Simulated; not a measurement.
Records of electronic-structure calculations.

```json
{"subject": "Simulated STM of Pt(110)-(3x1)-Ag surface alloy", "lattice_ang": [[3.92, 0.0, 0.0], [0.0, 8.3156, 0.0], [0.0, 0.0, 22.9877]], "atoms": [["Pt", 0.0, 0.0, 0.3698], ["Pt", 0.0, 0.3333, 0.3698], ["Pt", 0.0, 0.6667, 0.3698], ["Pt", 0.5, 0.1667, 0.4301], ["Pt", 0.5, 0.5, 0.4301], ["Pt", 0.5, 0.8333, 0.4301], ["Pt", 1.0, 0.9986, 0.4912], ["Pt", 0.0, 0.3348, 0.4912], ["Pt", 0.0, 0.6667, 0.4963], ["Pt", 0.5, 0.1667, 0.556], ["Pt", 0.5, 0.5034, 0.5592], ["Pt", 0.5, 0.83, 0.5592], ["Pt", 1.0, 0.0026, 0.6101], ["Pt", 0.0, 0.3308, 0.6101], ["Ag", 0.0, 0.6667, 0.6279]], "method": "plane-wave DFT, PBE, built-in PAW; Tersoff-Hamann images (and 1 further level or step)", "program": "unnamed code", "settings_of_one_run": "cutoff 420 eV, 16×8×1 k-mesh, Fermi-Dirac occupations, smearing width 0.05 eV, surface Pt(110)-(3x1)-Ag surface alloy, biases (-0.1, -0.5, -1, 0.1, 0.5, 1) V, heights (2.5, 4) Å, PAW set soft 2", "cost": "4 runs, 6.1 min in all on 4 threads of Intel Xeon Platinum 8559C (Emerald Rapids), shared host (the runs of this entry)", "notes": "The program’s warnings: xc potential rough in thin density. Windows of 0.1 eV or less hold few states of the mesh, so their images are sensitive to sampling. The in-plane cell was held at the value typed in, not relaxed. Spin-orbit coupling is left out, which matters for the bands of elements this heavy.", "results": {"work_function": "4.96 eV", "filled_states_sample_bias_minus_0p1_v_setpoint_the_mean_density_at_2p5_a": "corrugation 0.70 Å, highest over Pt", "filled_states_sample_bias_minus_0p1_v_setpoint_the_mean_density_at_4_a": "corrugation 0.26 Å, highest over Pt", "filled_states_sample_bias_minus_0p5_v_setpoint_the_mean_density_at_2p5_a": "corrugation 0.61 Å, highest over Pt", "filled_states_sample_bias_minus_0p5_v_setpoint_the_mean_density_at_4_a": "corrugation 0.28 Å, highest over Ag", "filled_states_sample_bias_minus_1_v_setpoint_the_mean_density_at_2p5_a": "corrugation 0.69 Å, highest over Ag", "filled_states_sample_bias_minus_1_v_setpoint_the_mean_density_at_4_a": "corrugation 0.33 Å, highest over Ag", "empty_states_sample_bias_plus_0p1_v_setpoint_the_mean_density_at_2p5_a": "corrugation 0.63 Å, highest over Pt", "empty_states_sample_bias_plus_0p1_v_setpoint_the_mean_density_at_4_a": "corrugation 0.22 Å, highest over Pt", "empty_states_sample_bias_plus_0p5_v_setpoint_the_mean_density_at_2p5_a": "corrugation 0.51 Å, highest over Pt", "empty_states_sample_bias_plus_0p5_v_setpoint_the_mean_density_at_4_a": "corrugation 0.18 Å, highest over Pt", "empty_states_sample_bias_plus_1_v_setpoint_the_mean_density_at_2p5_a": "corrugation 0.49 Å, highest over Ag", "empty_states_sample_bias_plus_1_v_setpoint_the_mean_density_at_4_a": "corrugation 0.23 Å, highest over Ag"}}
```

[Logs are printed without paths, hosts, clocks, repeated set-up lines and the standing remarks that a program may print on its own settings, such as how far it seeks lower states.]

[Hosts, paths, dates, database ids (printed as entryN), source tags and the programs' standing remarks are cut or masked in the printed files.]
